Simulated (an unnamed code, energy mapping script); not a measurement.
# GdS in the rock-salt structure: exchange couplings from total energies, part 2 of 2

How strongly do the moments of GdS in the rock-salt structure couple under LDA+U (7.2 eV)? The plan is to run several orders and fit a Heisenberg model.

LDA with U = 7.2 eV on Gd f, ortho-atomic projectors; plane waves, U on orthogonalised atomic orbitals unless named otherwise, collinear spin, no spin–orbit coupling.

So far. Step 4 (Compensated +− start in cell A (4 atoms)): The run ends antiferromagnetic, 15.70 meV a magnetic atom below the parallel order of its cell (energies taken at zero occupation width, not the printed F). Step 5 (Run 3 (parallel; cell B, 4 atoms)): The run ends ferromagnetic. For each magnetic atom its energy differs from the parallel run of the first cell by 7.89 meV, an error that one common reference would have brought in.

## Step 6: Order 4: compensated +−, cell B of 4 atoms

This order reverses 8 of the 12 neighbours at 3.91 Å, 0 of the 6 neighbours at 5.53 Å and 16 of the 24 neighbours at 6.77 Å, counted for an average magnetic atom.

input.yaml reads:

```yaml
crystal:
  lattice:
    - [0.0, -2.76397496, -2.76397496]
    - [0.0, 2.76397496, -2.76397496]
    - [5.52794992, 0.0, 0.0]
  atoms:
    - { symbol: Gd, position: [0.5, 0.5, 0.5], spin: 7.0 }
    - { symbol: Gd, position: [0.0, 0.0, 0.0], spin: -7.0 }
    - { symbol: S, position: [0.5, 0.5, 0.0] }
    - { symbol: S, position: [0.0, 0.0, 0.5] }
magnetization:
  spin_polarized: true
kpoints:
  mp_grid: { grid: [8, 8, 6] }
hamiltonian:
  xc: lda
  hubbard:
    sites:
      - { species: Gd, l: f, u_eff: 7.2 }
      - { site: 0, l: f, u_eff: 7.2, starting_ns: [{ spin: up, occupation_matrix: gd1_major }, { spin: down, occupation_matrix: gd1_minor }] }
      - { site: 1, l: f, u_eff: 7.2, starting_ns: [{ spin: up, occupation_matrix: gd1_minor }, { spin: down, occupation_matrix: gd1_major }] }
    projectors: ortho-atomic
    occupation_matrices:
      gd1_major:
        matrix:
          - [0.999, 0.0, 0.0, 0.0, 0.0, 0.0, 0.0]
          - [0.0, 0.999, 0.0, 0.0, 0.0, 0.0, 0.0]
          - [0.0, 0.0, 0.999, 0.0, 0.0, 0.0, 0.0]
          - [0.0, 0.0, 0.0, 0.999, 0.0, 0.0, 0.0]
          - [0.0, 0.0, 0.0, 0.0, 0.999, 0.0, 0.0]
          - [0.0, 0.0, 0.0, 0.0, 0.0, 0.999, 0.0]
          - [0.0, 0.0, 0.0, 0.0, 0.0, 0.0, 0.999]
      gd1_minor:
        matrix:
          - [0.008, 0.0, 0.0, 0.0, 0.0, 0.0, 0.0]
          - [0.0, 0.005, 0.0, 0.0, 0.0, -0.002, 0.0]
          - [0.0, 0.0, 0.005, 0.0, 0.0, 0.0, 0.002]
          - [0.0, 0.0, 0.0, 0.003, 0.0, 0.0, 0.0]
          - [0.0, 0.0, 0.0, 0.0, 0.002, 0.0, 0.0]
          - [0.0, -0.002, 0.0, 0.0, 0.0, 0.006, 0.0]
          - [0.0, 0.0, 0.002, 0.0, 0.0, 0.0, 0.006]
scf:
  occupations: { method: fermi_dirac, width: 0.05 }
output:
  eigenvalues: true
```

Command:

```console
$ dft run input.yaml --threads 4 --pin off --max-ram 8192MiB --backend cpu --events-out ev --progress --plain --runs-dir out
```

Numbers of over 12 decimals in the logs are rounded to 6 here.

Output:

```text
[...]
Crystal: 4 atoms, lattice volume = 84.462 Å³
Basis set: ecut = 420 eV, 1675 PW (Γ)
Bands: 38, of which v1, the nominal top of the filled ones, is band 24 counted from 1 (23 counted from 0)
Symmetry: 8 space group operations
k-points: 84 of 384
[...]
Starting moments: Σ|m| = 14 μB on 2 of 4 sites
[...]
k-point 1 ↑: bands = [... 20 lower, 10.3341, 10.7973, 10.7973, 11.7434, 13.6966, 14.2403, 14.2403, 14.7747, ... 10 higher]
  k-point 2 ↑: bands = [... 20 lower, 10.3065, 10.5624, 10.5624, 12.0241, 13.2055, 14.9245, 15.1702, 15.1702, ... 10 higher]
  k-point 83 ↓: bands = [... 20 lower, 9.2095, 9.3682, 9.3682, 14.5952, 14.5952, 15.2871, 15.2871, 16.6225, ... 10 higher]
Occupation matrices written to <dir>
[key lines of the parts left out:]
SCF converged after 12 iterations
Magnetization: -0.0000 μB (24.0000 up, 24.0000 down)
Free energy (F): -20000.927887 eV
Fermi energy:    14.051754 eV
```

Wall time 12 s (4 threads of Arm Neoverse V1, shared host); peak memory 0.75 GiB; 47 s of CPU time.

The run ends antiferromagnetic, 0.55 meV a magnetic atom above the parallel order of its cell (energies taken at zero occupation width, not the printed F).

## Step 7: Order 5: parallel, cell C of 6 atoms

A new cell needs its own zero of energy.

input.yaml, as its differences from that of step 6:

```diff
@@ -3,9 +3,11 @@
     - [0.0, -2.76397496, -2.76397496]
-    - [0.0, 2.76397496, -2.76397496]
-    - [5.52794992, 0.0, 0.0]
+    - [-5.52794992, 0.0, 0.0]
+    - [2.76397496, 5.52794992, -2.76397496]
   atoms:
-    - { symbol: Gd, position: [0.5, 0.5, 0.5], spin: 7.0 }
-    - { symbol: Gd, position: [0.0, 0.0, 0.0], spin: -7.0 }
-    - { symbol: S, position: [0.5, 0.5, 0.0] }
-    - { symbol: S, position: [0.0, 0.0, 0.5] }
+    - { symbol: Gd, position: [0.666666667, 0.666666667, 0.333333333], spin: 7.0 }
+    - { symbol: Gd, position: [0.333333333, 0.333333333, 0.666666667], spin: 7.0 }
+    - { symbol: Gd, position: [0.0, 0.0, 0.0], spin: 7.0 }
+    - { symbol: S, position: [0.666666667, 0.166666667, 0.333333333] }
+    - { symbol: S, position: [0.333333333, 0.833333333, 0.666666667] }
+    - { symbol: S, position: [0.0, 0.5, 0.0] }
 magnetization:
@@ -13,3 +15,3 @@
 kpoints:
-  mp_grid: { grid: [8, 8, 6] }
+  mp_grid: { grid: [9, 9, 9] }
 hamiltonian:
@@ -20,3 +22,4 @@
       - { site: 0, l: f, u_eff: 7.2, starting_ns: [{ spin: up, occupation_matrix: gd1_major }, { spin: down, occupation_matrix: gd1_minor }] }
-      - { site: 1, l: f, u_eff: 7.2, starting_ns: [{ spin: up, occupation_matrix: gd1_minor }, { spin: down, occupation_matrix: gd1_major }] }
+      - { site: 1, l: f, u_eff: 7.2, starting_ns: [{ spin: up, occupation_matrix: gd1_major }, { spin: down, occupation_matrix: gd1_minor }] }
+      - { site: 2, l: f, u_eff: 7.2, starting_ns: [{ spin: up, occupation_matrix: gd1_major }, { spin: down, occupation_matrix: gd1_minor }] }
     projectors: ortho-atomic
```

Output:

```text
[...]
Crystal: 6 atoms, lattice volume = 126.693 Å³
Basis set: ecut = 420 eV, 2501 PW (Γ)
Bands: 56, of which v1, the nominal top of the filled ones, is band 36 counted from 1 (35 counted from 0)
Symmetry: 12 space group operations
k-points: 205 of 729
[...]
Starting moments: Σ|m| = 21 μB on 3 of 6 sites
[...]
k-point 0 ↑: bands = [... 32 lower, 4.7201, 4.7203, 4.7256, 4.7256, 8.1138, 8.1138, 9.0742, 9.0742, ... 16 higher]
  k-point 1 ↑: bands = [... 32 lower, 4.7166, 4.7183, 4.7199, 4.7357, 7.8020, 8.5944, 9.0036, 9.0061, ... 16 higher]
  k-point 2 ↑: bands = [... 32 lower, 4.7083, 4.7131, 4.7187, 4.7219, 7.7111, 8.9341, 8.9691, 9.1777, ... 16 higher]
  k-point 204 ↓: bands = [... 32 lower, 16.7850, 16.7949, 16.8273, 16.8278, 16.8390, 16.8406, 16.8501, 16.9250, ... 16 higher]
Occupation matrices written to <dir>
[key lines of the parts left out:]
SCF converged after 13 iterations
Magnetization: 21.5277 μB (46.7639 up, 25.2361 down)
Free energy (F): -30001.407144 eV
Fermi energy:    14.096540 eV
```

The job ended after 73 s (4 threads; peak memory 2.3 GiB).

The run ends ferromagnetic. For each magnetic atom its energy differs from the parallel run of the first cell by 1.81 meV, an error that one common reference would have brought in.

## Step 8: Order 6: uncompensated ++−, cell C of 6 atoms

This order reverses 6.67 of the 12 neighbours at 3.91 Å, 2.67 of the 6 neighbours at 5.53 Å and 8 of the 24 neighbours at 6.77 Å, counted for an average magnetic atom.

input.yaml, as its differences from that of step 7:

```diff
@@ -8,3 +8,3 @@
     - { symbol: Gd, position: [0.333333333, 0.333333333, 0.666666667], spin: 7.0 }
-    - { symbol: Gd, position: [0.0, 0.0, 0.0], spin: 7.0 }
+    - { symbol: Gd, position: [0.0, 0.0, 0.0], spin: -7.0 }
     - { symbol: S, position: [0.666666667, 0.166666667, 0.333333333] }
@@ -23,3 +23,3 @@
       - { site: 1, l: f, u_eff: 7.2, starting_ns: [{ spin: up, occupation_matrix: gd1_major }, { spin: down, occupation_matrix: gd1_minor }] }
-      - { site: 2, l: f, u_eff: 7.2, starting_ns: [{ spin: up, occupation_matrix: gd1_major }, { spin: down, occupation_matrix: gd1_minor }] }
+      - { site: 2, l: f, u_eff: 7.2, starting_ns: [{ spin: up, occupation_matrix: gd1_minor }, { spin: down, occupation_matrix: gd1_major }] }
     projectors: ortho-atomic
```

Output:

```text
[...]
Crystal: 6 atoms, lattice volume = 126.693 Å³
Basis set: ecut = 420 eV, 2501 PW (Γ)
Bands: 56, of which v1, the nominal top of the filled ones, is band 36 counted from 1 (35 counted from 0)
Symmetry: 4 space group operations
k-points: 205 of 729
[...]
Starting moments: Σ|m| = 21 μB on 3 of 6 sites
[...]
k-point 1 ↑: bands = [... 32 lower, 9.0845, 9.2841, 9.5130, 10.7020, 10.8012, 10.9058, 13.4438, 13.7816, ... 16 higher]
  k-point 2 ↑: bands = [... 32 lower, 9.2162, 9.4233, 9.8322, 10.0944, 10.4019, 10.7157, 12.7273, 13.8832, ... 16 higher]
  k-point 204 ↓: bands = [... 32 lower, 14.9138, 15.5643, 15.8515, 16.2607, 16.4740, 16.6764, 16.7170, 16.7856, ... 16 higher]
Occupation matrices written to <dir>
[key lines of the parts left out:]
SCF converged after 12 iterations
Magnetization: 7.2076 μB (39.6038 up, 32.3962 down)
Free energy (F): -30001.435746 eV
Fermi energy:    14.079144 eV
```

It took 66 s on 4 threads; peak memory 2.4 GiB; 4.2 min of CPU time.

The run ends ferrimagnetic, 8.65 meV a magnetic atom below the parallel order of its cell (energies taken at zero occupation width, not the printed F).

## Step 9: Run 7 (parallel; cell D, 6 atoms)

A new cell needs its own zero of energy.

This run holds the same structure in another cell (b 5.528 → 3.909 Å, c 6.770 → 9.575 Å, α 114.1 → 90.0°, β 106.8 → 90.0°, γ 90.0 → 120.0°).

input.yaml reads:

```yaml
crystal:
  lattice:
    - [0.0, 2.76397496, 2.76397496]
    - [-2.76397496, 0.0, -2.76397496]
    - [-5.52794992, -5.52794992, 5.52794992]
  atoms:
    - { symbol: Gd, position: [0.0, 0.0, 0.0], spin: 7.0 }
    - { symbol: Gd, position: [0.333333333, 0.666666667, 0.666666667], spin: 7.0 }
    - { symbol: Gd, position: [0.666666667, 0.333333333, 0.333333333], spin: 7.0 }
    - { symbol: S, position: [0.666666667, 0.333333333, 0.833333333] }
    - { symbol: S, position: [0.0, 0.0, 0.5] }
    - { symbol: S, position: [0.333333333, 0.666666667, 0.166666667] }
magnetization:
  spin_polarized: true
kpoints:
  mp_grid: { grid: [9, 9, 4] }
hamiltonian:
  xc: lda
  hubbard:
    sites:
      - { species: Gd, l: f, u_eff: 7.2 }
      - { site: 0, l: f, u_eff: 7.2, starting_ns: [{ spin: up, occupation_matrix: gd1_major }, { spin: down, occupation_matrix: gd1_minor }] }
      - { site: 1, l: f, u_eff: 7.2, starting_ns: [{ spin: up, occupation_matrix: gd1_major }, { spin: down, occupation_matrix: gd1_minor }] }
      - { site: 2, l: f, u_eff: 7.2, starting_ns: [{ spin: up, occupation_matrix: gd1_major }, { spin: down, occupation_matrix: gd1_minor }] }
    projectors: ortho-atomic
    occupation_matrices:
      gd1_major:
        matrix:
          - [0.999, 0.0, 0.0, 0.0, 0.0, 0.0, 0.0]
          - [0.0, 0.999, 0.0, 0.0, 0.0, 0.0, 0.0]
          - [0.0, 0.0, 0.999, 0.0, 0.0, 0.0, 0.0]
          - [0.0, 0.0, 0.0, 0.999, 0.0, 0.0, 0.0]
          - [0.0, 0.0, 0.0, 0.0, 0.999, 0.0, 0.0]
          - [0.0, 0.0, 0.0, 0.0, 0.0, 0.999, 0.0]
          - [0.0, 0.0, 0.0, 0.0, 0.0, 0.0, 0.999]
      gd1_minor:
        matrix:
          - [0.008, 0.0, 0.0, 0.0, 0.0, 0.0, 0.0]
          - [0.0, 0.005, 0.0, 0.0, 0.0, -0.002, 0.0]
          - [0.0, 0.0, 0.005, 0.0, 0.0, 0.0, 0.002]
          - [0.0, 0.0, 0.0, 0.003, 0.0, 0.0, 0.0]
          - [0.0, 0.0, 0.0, 0.0, 0.002, 0.0, 0.0]
          - [0.0, -0.002, 0.0, 0.0, 0.0, 0.006, 0.0]
          - [0.0, 0.0, 0.002, 0.0, 0.0, 0.0, 0.006]
scf:
  occupations: { method: fermi_dirac, width: 0.05 }
output:
  eigenvalues: true
```

Output:

```text
[...]
Crystal: 6 atoms, lattice volume = 126.693 Å³
Basis set: ecut = 420 eV, 2515 PW (Γ)
Bands: 56, of which v1, the nominal top of the filled ones, is band 36 counted from 1 (35 counted from 0)
Symmetry: 12 space group operations
k-points: 95 of 324
[...]
Starting moments: Σ|m| = 21 μB on 3 of 6 sites
[...]
k-point 0 ↑: bands = [... 32 lower, 4.7210, 4.7212, 4.7236, 4.7236, 7.8256, 7.8256, 9.1553, 9.1553, ... 16 higher]
  k-point 1 ↑: bands = [... 32 lower, 4.7214, 4.7228, 4.7241, 4.7465, 7.2144, 8.6828, 8.8573, 8.8573, ... 16 higher]
  k-point 2 ↑: bands = [... 32 lower, 4.7220, 4.7220, 4.7244, 4.7899, 6.9835, 8.7549, 8.7549, 9.6686, ... 16 higher]
  k-point 94 ↓: bands = [... 32 lower, 16.7325, 16.8034, 16.8248, 16.8362, 16.8399, 16.8516, 16.8537, 16.8966, ... 16 higher]
Occupation matrices written to <dir>
[key lines of the parts left out:]
SCF converged after 13 iterations
Magnetization: 21.4670 μB (46.7335 up, 25.2665 down)
Free energy (F): -30001.409366 eV
Fermi energy:    14.090736 eV
```

The job ended after 30 s (4 threads; peak memory 1.3 GiB).

The run ends ferromagnetic. For each magnetic atom its energy differs from the parallel run of the first cell by 1.46 meV, an error that one common reference would have brought in.

## Step 10: Order 8: uncompensated ++−, cell D of 6 atoms

This order reverses 4 of the 12 neighbours at 3.91 Å, 4 of the 6 neighbours at 5.53 Å and 12 of the 24 neighbours at 6.77 Å, counted for an average magnetic atom.

input.yaml, as its differences from that of step 9:

```diff
@@ -8,3 +8,3 @@
     - { symbol: Gd, position: [0.333333333, 0.666666667, 0.666666667], spin: 7.0 }
-    - { symbol: Gd, position: [0.666666667, 0.333333333, 0.333333333], spin: 7.0 }
+    - { symbol: Gd, position: [0.666666667, 0.333333333, 0.333333333], spin: -7.0 }
     - { symbol: S, position: [0.666666667, 0.333333333, 0.833333333] }
@@ -23,3 +23,3 @@
       - { site: 1, l: f, u_eff: 7.2, starting_ns: [{ spin: up, occupation_matrix: gd1_major }, { spin: down, occupation_matrix: gd1_minor }] }
-      - { site: 2, l: f, u_eff: 7.2, starting_ns: [{ spin: up, occupation_matrix: gd1_major }, { spin: down, occupation_matrix: gd1_minor }] }
+      - { site: 2, l: f, u_eff: 7.2, starting_ns: [{ spin: up, occupation_matrix: gd1_minor }, { spin: down, occupation_matrix: gd1_major }] }
     projectors: ortho-atomic
```

Output:

```text
[...]
Crystal: 6 atoms, lattice volume = 126.693 Å³
Basis set: ecut = 420 eV, 2515 PW (Γ)
Bands: 56, of which v1, the nominal top of the filled ones, is band 36 counted from 1 (35 counted from 0)
Symmetry: 4 space group operations
k-points: 95 of 324
[...]
Starting moments: Σ|m| = 21 μB on 3 of 6 sites
[...]
k-point 1 ↑: bands = [... 32 lower, 8.9004, 9.6344, 9.6344, 10.5460, 10.7292, 10.7292, 13.8126, 13.8714, ... 16 higher]
  k-point 2 ↑: bands = [... 32 lower, 9.5391, 9.7436, 10.0931, 10.0931, 10.2809, 10.2809, 13.8741, 14.1037, ... 16 higher]
  k-point 94 ↓: bands = [... 32 lower, 14.0461, 15.4791, 16.2228, 16.5088, 16.5676, 16.6954, 16.7212, 16.7851, ... 16 higher]
Occupation matrices written to <dir>
[key lines of the parts left out:]
SCF converged after 12 iterations
Magnetization: 7.1413 μB (39.5706 up, 32.4294 down)
Free energy (F): -30001.438260 eV
Fermi energy:    14.067354 eV
```

Elapsed: 31 s, on 4 threads; peak memory 1.4 GiB; 2 min of CPU time.

The run ends ferrimagnetic, 9.71 meV a magnetic atom below the parallel order of its cell (energies taken at zero occupation width, not the printed F).

## Step 11: From energies to couplings

Each energy difference is a sum of couplings weighted by the pairs that the order reverses. A few near shells are fitted to the differences by least squares. Energies are those extrapolated to zero occupation width, not the free energies F.

The orders side by side; each is measured from the parallel order in the same cell and on the same mesh:

| order | atoms | energy (meV a magnetic atom) | moments (μB) | moments kept as typed | opposed neighbours at 3.91, 5.53, 6.77 Å |
| --- | --- | --- | --- | --- | --- |
| parallel in cell A | 4 | 0.00 | 7.03 | yes | 0, 0, 0 |
| compensated +− in cell A | 4 | -15.70 | 7.06 | yes | 6, 6, 12 |
| parallel in cell B | 4 | 0.00 | 7.04 | yes | 0, 0, 0 |
| compensated +− in cell B | 4 | 0.55 | 7.03 | yes | 8, 0, 16 |
| parallel in cell C | 6 | 0.00 | 7.03 | yes | 0, 0, 0 |
| uncompensated ++− in cell C | 6 | -8.65 | 7.04 | yes | 6.67, 2.67, 8 |
| parallel in cell D | 6 | 0.00 | 7.02 | yes | 0, 0, 0 |
| uncompensated ++− in cell D | 6 | -9.71 | 7.04 to 7.05 | yes | 4, 4, 12 |

Fitted to E = −Σ J e·e over ordered pairs of unit vectors (J > 0 favours parallel moments):

| pair | distance (Å) | neighbours | J (meV) |
| --- | --- | --- | --- |
| Gd–Gd | 3.91 | 12 | -0.270 |
| Gd–Gd | 5.53 | 6 | -1.36 |
| Gd–Gd | 6.77 | 24 | 0.149 |

Adding the shell at 7.82 Å gives -0.23, -1.3, 0.13 and -0.039 meV and a mean-field temperature of 58.7 K, an exact solve that tests nothing.

Limits of this fit: the parallel runs differ by 7.9 meV between cells, so mesh or basis is not converged.

In mean field these couplings order at 63.0 K, at q = (0.50, 0.50, 0.50) in fractions of the conventional cell's reciprocal vectors, and give a Curie–Weiss temperature of -60.4 K.

## Step 12: Finite temperature

Mean field ignores fluctuations and overstates the ordering temperature, so the model is also sampled. The heat capacity peaks where order sets in.

Classical unit spins with these couplings on 8×8×4 copies of a cell that holds the lowest order (512 spins), heat-bath sweeps, cooled from random directions, 1009 sweeps to settle and 3027 measured at each temperature, averaged over 4 runs.

| T (K) | order along the lowest pattern | net moment | heat capacity (k_B a spin) |
| --- | --- | --- | --- |
| 7.56 | 0.38 | 0.01 | 1.00 |
| 12.9 | 0.41 | 0.01 | 1.05 |
| 21.0 | 0.38 | 0.01 | 1.16 |
| 26.4 | 0.40 | 0.02 | 1.28 |
| 31.7 | 0.33 | 0.02 | 1.40 |
| 39.8 | 0.28 | 0.02 | 1.89 |
| 42.5 | 0.24 | 0.02 | 1.90 |
| 45.2 | 0.21 | 0.02 | 1.79 |
| 50.5 | 0.16 | 0.02 | 1.11 |
| 55.9 | 0.12 | 0.03 | 0.64 |
| 64.0 | 0.09 | 0.03 | 0.37 |
| 69.3 | 0.08 | 0.03 | 0.29 |

The smoothed heat capacity peaks at 41.8 K. The order column follows one pattern alone; equivalent domains or another pattern share the rest.

## Step 13: Results

| Quantity | Value |
| --- | --- |
| lowest order tried | compensated +− in cell A |
| largest fitted value, Gd–Gd at 5.53 Å | -1.36 meV |
| ordering temperature, mean field | 63.0 K |
| heat-capacity peak, Monte Carlo | 41.8 K |

Of the orders tried, GdS in the rock-salt structure prefers the order “compensated +− in cell A” under LDA+U (7.2 eV), with 6 of 12 neighbours at 3.91 Å, 6 of 6 neighbours at 5.53 Å and 12 of 24 neighbours at 6.77 Å opposed, and the heat capacity of the fitted model peaks near 42 K (Monte Carlo, classical spins). The largest fitted coupling is the Gd–Gd pair at 5.53 Å, antiferromagnetic at -1.4 meV, across a ligand at about 180°. The orders also reverse pairs at 7.82 Å, which are not fitted, so the fitted values hold their part too. With 4 differences for 3 couplings the fit misses by 0.26 meV at most, a small part of the spread. In the fitted orders moments change by up to 0.39 % against the parallel run of the same cell, so their size stays put. Every order is gapless on its mesh at this level. In a metal exchange reaches farther, and a short model of fixed moments is less apt; where the compound is in fact an insulator, these couplings come from a wrongly metallic state. The fit is in doubt: the parallel runs differ by 7.9 meV between cells, so mesh or basis is not converged. The couplings are then rough, the small ones most of all. Monte Carlo puts the peak at 0.66 of the mean-field temperature, since mean field leaves out fluctuations. In tests on simple cubic and body-centred models such peaks lay 5 to 6 % under the bulk value. On cooling, the order along the one computed pattern stays at or under 0.43: the model settles in an equivalent domain, a degenerate mixture or another order. The cell was built from a prototype and relaxed; a distortion that needs a larger cell, or another structure that the compound may prefer, is not captured.

[Logs and program files are shortened in this print: banners, set-up blocks, solver, clock and traceback lines can be left out without a mark of their own.]

[Logs are printed without paths, hosts, clocks, repeated set-up lines and the standing remarks that a program may print on its own settings, such as how far it seeks lower states.]

[Hosts, paths, dates, database ids (printed as entryN), source tags and the programs' standing remarks are cut or masked in the printed files.]

[Where a cell is said to come from a database of computed structures, the database is the Materials Project.]
